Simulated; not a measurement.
## Simulated STM of Cr(110)-(2x1)-Ge surface alloy

What would an STM show on Cr(110)-(2x1)-Ge surface alloy at several biases?

Calculated with an electronic-structure code; plane-wave DFT, r2SCAN, built-in PAW, in the first sound run; inputs show where later runs differ.

### 1. The starting structure

The cell holds 8 atoms: 7 Cr and 1 Ge. Its edges and angles: a = 4.988 Å, b = 2.494 Å, c = 23.409 Å, α = 90.0°, β = 90.0°, γ = 70.5°. Vacuum lies along c.

### 2. Relaxation

The structure is relaxed first, because levels and dipoles at a surface follow the positions of the outer atoms.

File input.yaml:

```yaml
crystal:
  lattice:
    - [4.9883063258, 0.0, 0.0]
    - [0.8313843876, 2.3515101531, 0.0]
    - [0.0, 0.0, 23.4094025895]
  atoms:
    - { symbol: Cr, position: [0.0, 0.0, 0.3631019616] }
    - { symbol: Cr, position: [0.5, 0.0, 0.3631019616] }
    - { symbol: Cr, position: [0.25, 0.5, 0.4500955327] }
    - { symbol: Cr, position: [0.75, 0.5, 0.4500955327] }
    - { symbol: Cr, position: [0.0, 0.0, 0.5370891039] }
    - { symbol: Cr, position: [0.5, 0.0, 0.5370891039] }
    - { symbol: Cr, position: [0.25, 0.5, 0.6240826751] }
    - { symbol: Ge, position: [0.75, 0.5, 0.6368980384] }
kpoints:
  mp_grid: { grid: [6, 12, 1] }
hamiltonian:
  xc: r2scan
scf:
  occupations: { method: fermi_dirac, width: 0.1 }
  convergence: { dr2_threshold: 1.0e-08 }
efield:
  axis: 3
  dipole_correction: true
  ramp_position: 0.97
  ramp_width: 0.06
relax:
  f_tol: 0.015
  max_steps: 90
  constraints: [{ sites: [0, 1, 2, 3] }]
output:
  write_potential: true
  write_density: true
  volumetric_format: npy
```

Command:

```bash
$ dft run input.yaml --threads 4 --pin off --max-ram 6144MiB --backend cpu --events-out ev --progress --plain --runs-dir out
```

Numbers of over 12 decimals in the logs are rounded to 6 here.

The program printed:

```text
Engine: dft, aarch64-unknown-linux-gnu
Pseudopotentials: kind: paw
Pseudopotential: Cr, paw, valence charge 14, recommended cutoff 500 eV (meta_gga), Cr.paw
Pseudopotential: Ge, paw, valence charge 14, recommended cutoff 500 eV (meta_gga), Ge.paw
Functional definition: r2SCAN
  parameter k0 = 0.174
  parameter k1 = 0.065
  parameter a1 = 4.9479
  exchange = r2scan_x(k0 = k0, k1 = k1, a1 = a1)
  correlation = r2scan_c
Crystal: 8 atoms, lattice volume = 274.594 Å³
Basis set: ecut = 500 eV, 7025 PW (Γ), exchange–correlation on 160×80×720 points (64 copies of the dense FFT grid, shifted against one another)
Bands: 68, of which v1, the nominal top of the filled ones, is band 56 counted from 1 (55 counted from 0)
Symmetry: 2 space group operations
Space group: P2 (ITA 3), of the structure as read, at distance tolerance 6.5e-5 Å
k-points: 38 of 72
Non-local potential: Cr, projectors of the file, l = 0: 3, l = 1: 2, l = 2: 3, l = 3: 1
Non-local potential: Ge, projectors of the file, l = 0: 2, l = 1: 2, l = 2: 3, l = 3: 1
PAW form: soft (Blöchl's): semilocal exchange-correlation on the pseudo side does not see the compensation charge
PAW frozen core: Cr, regenerated for the run's functional (the file was generated under x = pbe(κ = 0.804, μ = 0.219515), c = pbe(β = 0.066725))
PAW frozen core: Ge, regenerated for the run's functional (the file was generated under x = pbe(κ = 0.804, μ = 0.219515), c = pbe(β = 0.066725))
PAW one-centre angular grid: Cr, 590 points (default); XC on 160 Gauss nodes
PAW one-centre angular grid: Ge, 590 points (default); XC on 160 Gauss nodes
Initial density: superposition of atomic densities (neutral atoms: chi_scale 0, normalization atom), corrected by the library's trained network
Initial wavefunctions: pseudopotential atomic-orbital guess
Functional: x = r2scan, c = r2scan; τ floored in thin density (d = 2e-4 eV/Å³)
SCF iter   1: F=—  HF=-27975.813894 eV  |F-HF|=—  |Δ(HF+E_count)|=         —  Δρ=1.34e-2  dr2=9.08e-1  dr2_τ=9.89e-2  ethr=1.77e-3  p=0.007 e·Å  D=4.37e-3 V/Å  ΔV_dip=-0.10 eV  dr2_dipole=1.46e-1  V_vac-E_F(+/−)=4.22/4.32 eV  ⟨swp⟩=8.2  Hψ=10714  notcnv=0
efield: sawtooth ramp at fractional position 0.9700 (set: `efield.ramp_position`, or a place that a band, a saddle search or an elastic batch's reference lends), width 0.0600; the density the first Hamiltonian is built on has a dipole p = 0.007 e·Å; the dipole correction subtracts the counter field D = 4.37e-3 V/Å, which shifts the + side's vacuum level by -0.10 eV against the − side's; the planar-averaged density in the ramp window peaks in size at 3.4e-5 e/Å³
preconditioner: auto → LDOS  [metal: Δε(μ)=0.008 eV  Ē_g=3.721 eV  σ=0.100 eV  W_gap=0.02  n_scr=46 (ndim 8)  ℏωp=15.2 eV  f_vac=0.578  D(μ)=7.01/eV (n_scr^D=42)  β→1.0]
SCF iter   2: F=—  HF=-27975.945524 eV  |F-HF|=—  |Δ(HF+E_count)|=   1.32e-1  Δρ=1.92e-2  dr2=8.92e-1  dr2_τ=2.70e-2  ethr=8.11e-4  p=0.038 e·Å  D=2.52e-2 V/Å  ΔV_dip=-0.59 eV  dr2_dipole=3.48e-2  V_vac-E_F(+/−)=4.37/4.96 eV  ⟨swp⟩=3.0  Hψ=6073  notcnv=0
SCF iter   3: F=—  HF=-27975.772494 eV  |F-HF|=—  |Δ(HF+E_count)|=   1.73e-1  Δρ=4.83e-3  dr2=8.14e-2  dr2_τ=3.31e-3  ethr=7.97e-4  p=0.034 e·Å  D=2.27e-2 V/Å  ΔV_dip=-0.53 eV  dr2_dipole=2.16e-2  V_vac-E_F(+/−)=4.32/4.85 eV  ⟨swp⟩=2.8  Hψ=4377  notcnv=0
SCF iter   4: F=—  HF=-27975.769692 eV  |F-HF|=—  |Δ(HF+E_count)|=   2.80e-3  Δρ=2.02e-3  dr2=1.03e-2  dr2_τ=2.54e-4  ethr=7.27e-5  p=0.044 e·Å  D=2.89e-2 V/Å  ΔV_dip=-0.68 eV  dr2_dipole=1.30e-4  V_vac-E_F(+/−)=4.26/4.93 eV  ⟨swp⟩=2.1  Hψ=4221  notcnv=0
SCF iter   5: F=—  HF=-27975.767293 eV  |F-HF|=—  |Δ(HF+E_count)|=   2.40e-3  Δρ=5.68e-4  dr2=1.10e-3  dr2_τ=3.37e-5  ethr=9.18e-6  p=0.045 e·Å  D=2.94e-2 V/Å  ΔV_dip=-0.69 eV  dr2_dipole=7.30e-5  V_vac-E_F(+/−)=4.26/4.95 eV  ⟨swp⟩=3.0  Hψ=5618  notcnv=0
SCF iter   6: F=—  HF=-27975.767263 eV  |F-HF|=—  |Δ(HF+E_count)|=   2.96e-5  Δρ=1.32e-4  dr2=6.80e-5  dr2_τ=2.03e-6  ethr=9.79e-7  p=0.045 e·Å  D=3.00e-2 V/Å  ΔV_dip=-0.70 eV  dr2_dipole=5.69e-8  V_vac-E_F(+/−)=4.26/4.96 eV  ⟨swp⟩=2.3  Hψ=3533  notcnv=0
SCF iter   7: F=—  HF=-27975.767311 eV  |F-HF|=—  |Δ(HF+E_count)|=   4.79e-5  Δρ=7.80e-5  dr2=1.96e-5  dr2_τ=5.23e-7  ethr=6.07e-8  p=0.046 e·Å  D=3.04e-2 V/Å  ΔV_dip=-0.71 eV  dr2_dipole=1.10e-6  V_vac-E_F(+/−)=4.25/4.96 eV  ⟨swp⟩=3.2  Hψ=5418  notcnv=0
SCF iter   8: F=—  HF=-27975.767317 eV  |F-HF|=—  |Δ(HF+E_count)|=   5.75e-6  Δρ=2.86e-5  dr2=3.36e-6  dr2_τ=5.62e-8  ethr=1.75e-8  p=0.047 e·Å  D=3.08e-2 V/Å  ΔV_dip=-0.72 eV  dr2_dipole=2.07e-7  V_vac-E_F(+/−)=4.25/4.97 eV  ⟨swp⟩=2.1  Hψ=3711  notcnv=0
SCF iter   9: F=—  HF=-27975.767494 eV  |F-HF|=—  |Δ(HF+E_count)|=   1.77e-4  Δρ=1.07e-5  dr2=3.43e-7  dr2_τ=1.19e-8  ethr=3.00e-9  p=0.047 e·Å  D=3.10e-2 V/Å  ΔV_dip=-0.73 eV  dr2_dipole=1.00e-9  V_vac-E_F(+/−)=4.25/4.97 eV  ⟨swp⟩=3.3  Hψ=5269  notcnv=0
SCF iter  10: F=—  HF=-27975.767494 eV  |F-HF|=—  |Δ(HF+E_count)|=   8.61e-8  Δρ=4.96e-6  dr2=6.11e-8  dr2_τ=2.39e-9  ethr=3.06e-10  p=0.047 e·Å  D=3.10e-2 V/Å  ΔV_dip=-0.73 eV  dr2_dipole=7.06e-11  V_vac-E_F(+/−)=4.25/4.97 eV  ⟨swp⟩=2.3  Hψ=3878  notcnv=0
SCF iter  11: F=—  HF=-27975.767494 eV  |F-HF|=—  |Δ(HF+E_count)|=   4.98e-9  Δρ=2.53e-6  dr2=1.91e-8  dr2_τ=6.15e-10  ethr=5.45e-11  p=0.047 e·Å  D=3.11e-2 V/Å  ΔV_dip=-0.73 eV  dr2_dipole=8.37e-11  V_vac-E_F(+/−)=4.25/4.97 eV  ⟨swp⟩=3.3  Hψ=5898  notcnv=0
SCF iter  12: F=-27975.767494 eV  HF=-27975.767494 eV  |F-HF|=1.03e-9  |Δ(HF+E_count)|=   1.22e-9  Δρ=6.01e-7  dr2=7.97e-10  dr2_τ=3.21e-11  ethr=8.93e-12  p=0.047 e·Å  D=3.11e-2 V/Å  ΔV_dip=-0.73 eV  dr2_dipole=3.33e-11  V_vac-E_F(+/−)=4.25/4.97 eV  ⟨swp⟩=10.1  Hψ=16822  notcnv=0
SCF 1 converged in 12 iterations: F = -27975.767494 eV  dr2 = 7.97e-10
  greatest PAW one-centre occupation: 1.000 electrons in one spin orbital (limit 2), on the Cr atom at site 3 (counted from 0), in its partial waves of l = 0
relax step   1: F+E_penalty+E_count = -27975.76749414 eV  Δ(F+E_penalty+E_count) = +0.000e0 eV  max|allowed force component| = 1.188e0 eV/Å  Δτ_max = 0.0000 Å  (12 SCF iters, accepted)
Initial density: handed on by an earlier stage of this run
Initial wavefunctions: those handed on with the density
iter 1 solved again at ethr=2.78e-3 eV; its pass at ethr=3.10e-3 eV (dr2=3.12e0 eV) is discarded
SCF iter   1: F=—  HF=-27975.216576 eV  |F-HF|=—  |Δ(HF+E_count)|=         —  Δρ=2.08e-2  dr2=3.12e0  dr2_τ=2.36e0  ethr=2.78e-3  p=0.047 e·Å  D=3.11e-2 V/Å  ΔV_dip=-0.73 eV  dr2_dipole=2.35e-1  V_vac-E_F(+/−)=4.25/4.98 eV  ⟨swp⟩=1.0  Hψ=10696  notcnv=0
[...]
efield: sawtooth ramp at fractional position 0.9700 (set: `efield.ramp_position`, or a place that a band, a saddle search or an elastic batch's reference lends), width 0.0600; the density the first Hamiltonian is built on has a dipole p = 0.044 e·Å; the dipole correction subtracts the counter field D = 2.90e-2 V/Å, which shifts the + side's vacuum level by -0.68 eV against the − side's; the planar-averaged density in the ramp window peaks in size at 1.9e-6 e/Å³
preconditioner: auto → LDOS  [metal: Δε(μ)=0.004 eV  Ē_g=7.789 eV  σ=0.100 eV  W_gap=0.01  n_scr=46 (ndim 8)  ℏωp=16.8 eV  f_vac=0.585  D(μ)=6.77/eV (n_scr^D=40)  β→1.0]
SCF iter   2: F=—  HF=-27975.983307 eV  |F-HF|=—  |Δ(HF+E_count)|=   1.04e-3  Δρ=2.36e-4  dr2=2.44e-4  dr2_τ=7.83e-6  ethr=8.79e-7  p=0.044 e·Å  D=2.89e-2 V/Å  ΔV_dip=-0.68 eV  dr2_dipole=1.00e-6  V_vac-E_F(+/−)=4.28/4.96 eV  ⟨swp⟩=2.0  Hψ=5014  notcnv=0
SCF iter   3: F=—  HF=-27975.983287 eV  |F-HF|=—  |Δ(HF+E_count)|=   1.97e-5  Δρ=7.88e-5  dr2=3.00e-5  dr2_τ=6.32e-7  ethr=2.18e-7  p=0.044 e·Å  D=2.90e-2 V/Å  ΔV_dip=-0.68 eV  dr2_dipole=4.83e-7  V_vac-E_F(+/−)=4.28/4.96 eV  ⟨swp⟩=2.0  Hψ=3530  notcnv=0
SCF iter   4: F=—  HF=-27975.983307 eV  |F-HF|=—  |Δ(HF+E_count)|=   1.98e-5  Δρ=3.30e-5  dr2=4.17e-6  dr2_τ=1.27e-7  ethr=2.68e-8  p=0.044 e·Å  D=2.91e-2 V/Å  ΔV_dip=-0.68 eV  dr2_dipole=3.83e-7  V_vac-E_F(+/−)=4.28/4.96 eV  ⟨swp⟩=3.1  Hψ=4491  notcnv=0
SCF iter   5: F=—  HF=-27975.983456 eV  |F-HF|=—  |Δ(HF+E_count)|=   1.49e-4  Δρ=7.04e-6  dr2=2.11e-7  dr2_τ=5.92e-9  ethr=3.73e-9  p=0.044 e·Å  D=2.91e-2 V/Å  ΔV_dip=-0.68 eV  dr2_dipole=1.06e-8  V_vac-E_F(+/−)=4.28/4.96 eV  ⟨swp⟩=2.4  Hψ=3554  notcnv=0
SCF iter   6: F=—  HF=-27975.983456 eV  |F-HF|=—  |Δ(HF+E_count)|=   1.52e-8  Δρ=3.93e-6  dr2=4.25e-8  dr2_τ=1.32e-9  ethr=1.88e-10  p=0.044 e·Å  D=2.91e-2 V/Å  ΔV_dip=-0.68 eV  dr2_dipole=2.73e-10  V_vac-E_F(+/−)=4.28/4.96 eV  ⟨swp⟩=3.3  Hψ=5231  notcnv=0
SCF iter   7: F=-27975.983456 eV  HF=-27975.983456 eV  |F-HF|=6.98e-10  |Δ(HF+E_count)|=   5.65e-9  Δρ=9.76e-7  dr2=3.02e-9  dr2_τ=9.35e-11  ethr=8.93e-12  p=0.044 e·Å  D=2.91e-2 V/Å  ΔV_dip=-0.68 eV  dr2_dipole=2.67e-10  V_vac-E_F(+/−)=4.28/4.96 eV  ⟨swp⟩=10.4  Hψ=17564  notcnv=0
SCF 5 converged in 7 iterations: F = -27975.983456 eV  dr2 = 3.02e-9
relax step   5: F+E_penalty+E_count = -27975.98345561 eV  Δ(F+E_penalty+E_count) = -9.633e-5 eV  max|allowed force component| = 2.805e-3 eV/Å  Δτ_max = 0.0036 Å  (7 SCF iters, accepted)
NSCF: frozen V_eff on 38 k-points
the band table was solved once a step of the walk had ended and its energy, with any forces and stress, was formed, with the checks that follow a solve (10856 applications of the Hamiltonian). They found nothing against the state; the energy, forces and stress were not computed again (output.eigenvalues in the input reference)
iter 1 solved again at ethr=2.69e-12 eV; its pass at ethr=3.10e-3 eV (dr2=3.01e-9 eV) is discarded
SCF iter   1: F=—  HF=-27975.983456 eV  |F-HF|=—  |Δ(HF+E_count)|=         —  Δρ=9.76e-7  dr2=3.02e-9  dr2_τ=9.35e-11  ethr=2.69e-12  p=0.044 e·Å  D=2.91e-2 V/Å  ΔV_dip=-0.68 eV  dr2_dipole=2.67e-10  V_vac-E_F(+/−)=4.28/4.96 eV  ⟨swp⟩=2.2  Hψ=12859  notcnv=0
efield: sawtooth ramp at fractional position 0.9700 (kept from the solve that this one continues, or follows in the run), width 0.0600; the density the first Hamiltonian is built on has a dipole p = 0.044 e·Å; the dipole correction subtracts the counter field D = 2.91e-2 V/Å, which shifts the + side's vacuum level by -0.68 eV against the − side's; the planar-averaged density in the ramp window peaks in size at 1.9e-6 e/Å³
SCF iter   2: F=-27975.983456 eV  HF=-27975.983456 eV  |F-HF|=2.62e-9  |Δ(HF+E_count)|=   2.12e-9  Δρ=9.36e-7  dr2=3.68e-9  dr2_τ=8.59e-11  ethr=2.69e-12  p=0.044 e·Å  D=2.91e-2 V/Å  ΔV_dip=-0.68 eV  dr2_dipole=4.79e-11  V_vac-E_F(+/−)=4.28/4.96 eV  ⟨swp⟩=9.9  Hψ=16023  notcnv=0
SCF 6 converged in 2 iterations: F = -27975.983456 eV  dr2 = 3.68e-9
NSCF: frozen V_eff on 38 k-points
the band table was solved once a step of the walk had ended and its energy, with any forces and stress, was formed, with the checks that follow a solve (10846 applications of the Hamiltonian). They found nothing against the state; the energy, forces and stress were not computed again (output.eigenvalues in the input reference)
WARN: The output density's exchange-correlation potential varies sharply where the density is thin. Do not read a vacuum level from v_tot or v_xc, or from such a field of the output density. On a cell that repeats whose density bears no net charge and no dipole along the vacuum's axis use v_es (v_loc + v_h of the components); under efield.dipole_correction with no amplitude use v_es + v_field, which holds any externa [...]
SCF converged after 2 iterations
Free energy (F): -27975.983456 eV
Harris-Foulkes:  -27975.983456 eV  (|F-HF|=2.62e-9)
Internal energy: -27975.756680 eV  (E = F + TS)
E sigma→0 (E₀):  -27975.870068 eV
Entropy (-TS):   -0.226775 eV (-28.347 meV/atom)
Fermi energy:    3.599905 eV
Dipole field:    D = 0.029075 V/Å  (p = 0.044121 e·Å, saw-weighted, corrected)
Work function:   Φ+ = 4.2783 eV   Φ− = 4.9589 eV
Levels:          The Fermi level and band energies are counted from a zero that moves with the ramp; work functions are not
--- Per-component energies (eV) ---
  E_band       = -2891.992057
  E_kinetic    = 2511.140794
  E_local      = -176608.946336  (includes V_loc(G=0)·N_el)
  E_nonlocal   = 974.303593
  E_hartree    = 86830.123148
  E_xc         = -1029.528056
  E_vxc        = -1466.186977  (∫ρ·V_xc dr)
  E_paw        = -10451.460107  (= ΣΔE_a)
  E_vpaw       = -2055.780483  (= ΣTr[D̂ρ^β])
  E_aug_tail   = 0.001611  (compensation charges beyond the density's cutoff)
  E_vtau       = 92.629204  (kinetic-family band-sum trace: ∫τ·v_τ [+ j·A + Jᵃ·Aᵃ] dr)
  E_efield     = 0.000641  (sawtooth field / dipole correction)
  E_vefield    = 0.598720  (∫n·V_field dr)
  E_ewald      = 69801.600089
  E_core_change = -2.992057  (= ΣΔE_core)
  E_smearing   = -0.226775  (= −TS)
  E_closure    = 0.000000  (closes the sum)
  Σ components = -27975.983456   (vs F -27975.983456, Δ=0.00e0)
--- Forces (eV/Å), atoms counted from 1 ---
  atom   1  Cr    -0.01194899     0.13020526     0.95651868
  atom   2  Cr     0.01194899    -0.13020526     0.95651868
  atom   3  Cr     0.00000000     0.00000000    -0.67978855
  atom   4  Cr     0.00000000     0.00000000    -1.23339131
  atom   5  Cr    -0.00278034    -0.00114324    -0.00116478
  atom   6  Cr     0.00278034     0.00114324    -0.00116478
  atom   7  Cr     0.00000000     0.00000000     0.00063287
  atom   8  Ge     0.00000000     0.00000000     0.00188693
  max |Σ_I F_I| component: 4.77e-5 eV/Å
--- Band table (eV; the first three rows and the last of 38) ---
  k-point 0: bands = [... 52 lower, 2.7751, 2.7820, 3.2249, 3.8642, 3.9598, 4.3504, 4.5651, 4.6682, ... 8 higher]
  k-point 1: bands = [... 52 lower, 2.5763, 2.7208, 3.2306, 3.4859, 3.6987, 4.0549, 4.3074, 4.5070, ... 8 higher]
  k-point 2: bands = [... 52 lower, 2.4294, 2.7601, 2.9124, 2.9985, 3.3736, 3.8856, 4.1039, 4.2225, ... 8 higher]
  k-point 37: bands = [... 52 lower, 2.8628, 2.9732, 3.0341, 3.7673, 3.9584, 4.0575, 4.3163, 4.5329, ... 8 higher]
--- Relaxed structure (5 steps of the walk, 5 accepted, 0 SCFs on fresh bases) ---
  F+E_penalty+E_count = -27975.98345561 eV   max|allowed force component| = 2.805e-3 eV/Å
  atoms:
    - { symbol: Cr, position: [0.0, 0.0, 0.3631019616] }
    - { symbol: Cr, position: [0.5, 0.0, 0.3631019616] }
    - { symbol: Cr, position: [0.25, 0.5, 0.450096] }
    - { symbol: Cr, position: [0.750000, 0.5, 0.450096] }
    - { symbol: Cr, position: [-0.00185399, -0.023247, 0.534713] }
    - { symbol: Cr, position: [0.501854, 0.023247, 0.534713] }
    - { symbol: Cr, position: [0.25, 0.5, 0.613902] }
    - { symbol: Ge, position: [0.750000, 0.5, 0.627579] }
```

Run time: 3.9 min. Hardware: 4 threads of Arm Neoverse V1, shared host; peak memory 1.8 GiB; 15 min of CPU time.

This run has no spin polarisation, although Cr can carry a moment.

Relaxation path:

| step | energy less that of the first step (eV) | largest force component (eV/Å) |
| --- | --- | --- |
| 1 | 0.0000 | 1.1878 |
| 2 | -0.1870 | 0.4400 |
| 3 | -0.2137 | 0.1091 |
| 4 | -0.2159 | 0.0256 |
| 5 | -0.2160 | 0.0028 |

The run keeps the 2 symmetry operations that it works with, so distortions that break them were not tested.

The atoms that moved most (Å):

| atom | dx | dy | dz | length |
| --- | --- | --- | --- | --- |
| Cr7 | 0.000 | 0.000 | -0.238 | 0.238 |
| Ge8 | 0.000 | 0.000 | -0.218 | 0.218 |
| Cr6 | 0.029 | 0.055 | -0.056 | 0.083 |
| Cr5 | -0.029 | -0.055 | -0.056 | 0.083 |

Final coordinates:

```cif
data_structure
_symmetry_space_group_name_H-M 'P 1'
_symmetry_Int_Tables_number 1
_cell_length_a 4.9883
_cell_length_b 2.4942
_cell_length_c 23.4094
_cell_angle_alpha 90.000
_cell_angle_beta 90.000
_cell_angle_gamma 70.529
_cell_volume 274.59
loop_
_atom_site_label
_atom_site_type_symbol
_atom_site_fract_x
_atom_site_fract_y
_atom_site_fract_z
_atom_site_occupancy
Cr1 Cr 0.00000 0.00000 0.36310 1
Cr2 Cr 0.50000 0.00000 0.36310 1
Cr3 Cr 0.25000 0.50000 0.45010 1
Cr4 Cr 0.75000 0.50000 0.45010 1
Cr5 Cr 0.99815 0.97675 0.53471 1
Cr6 Cr 0.50185 0.02325 0.53471 1
Cr7 Cr 0.25000 0.50000 0.61390 1
Ge8 Ge 0.75000 0.50000 0.62758 1
```

Numbers from this step:

```
energy at zero smearing        : -27975.8701 eV
work function, upper face      : 4.278 eV
work function, lower face      : 4.959 eV
dipole along the normal        : 0.04412 e·Å
step between the vacuum levels : -0.6806 eV
```

The relaxation took 5 steps and lowered the energy by 0.22 eV; the largest force on the free atoms ends at 0.0028 eV/Å.

The work function of the upper face is 4.28 eV.

(Continued in part 2 of 4.)

[Logs are printed without paths, hosts, clocks, repeated set-up lines and the standing remarks that a program may print on its own settings, such as how far it seeks lower states.]

[Hosts, paths, dates, database ids (printed as entryN), source tags and the programs' standing remarks are cut or masked in the printed files.]
